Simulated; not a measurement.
Entries from a set of simulations; values are calculated unless marked as measured.

**TaSi2N4 monolayer in a perpendicular field**

The cell holds 7 atoms: 4 N, 2 Si and 1 Ta. Its edges and angles: a = 2.951 Å, b = 2.951 Å, c = 25.022 Å, α = 90.0°, β = 90.0°, γ = 120.0°. Vacuum lies along c.

```
method                                     : plane-wave DFT, PBE-D3(BJ), built-in PAW (and 1 further level or step)
program                                    : unnamed code
settings of one run                        : cutoff 420 eV, 18×18×1 k-mesh, smearing width 0.02585 eV, collinear spin, 1 layers, stack TaSi2N4 monolayer, starting moments 0.01 0 0.01 0.23 0.01 0 0.01 μB
cost                                       : 4 runs, 13 min in all on 2 threads of Arm Neoverse N1, shared host (the runs of this entry)
notes                                      : The run is spin-polarised, with a total moment of 0.76 μB a cell (absolute 0.77). The program’s warnings: xc potential rough in thin density. Spin-orbit coupling is left out, which matters for the bands of elements this heavy. The outer anions sit over the metal atoms, one of several polytypes of such layers and not the lowest for every compound.
gap without field                          : none
work function, upper face                  : 5.28 eV
equivalent conductor thickness, atoms held : 7.93 Å
```

The induced dipole equals that of a perfect conductor 7.93 Å thick, while the outer atoms lie 7.02 Å apart. There is no gap over 0.03 eV, with or without the field. For an open d or f shell that can be the fault of a semilocal functional without a Hubbard term.

[Logs are printed without paths, hosts, clocks, repeated set-up lines and the standing remarks that a program may print on its own settings, such as how far it seeks lower states.]

[Hosts, paths, dates, database ids (printed as entryN), source tags and the programs' standing remarks are cut or masked in the printed files.]

[Maps of the electrostatic potential energy from the program leave out the sawtooth potential of an applied field or a dipole correction, so their vacuum need not be flat; planar profiles and work functions include it.]
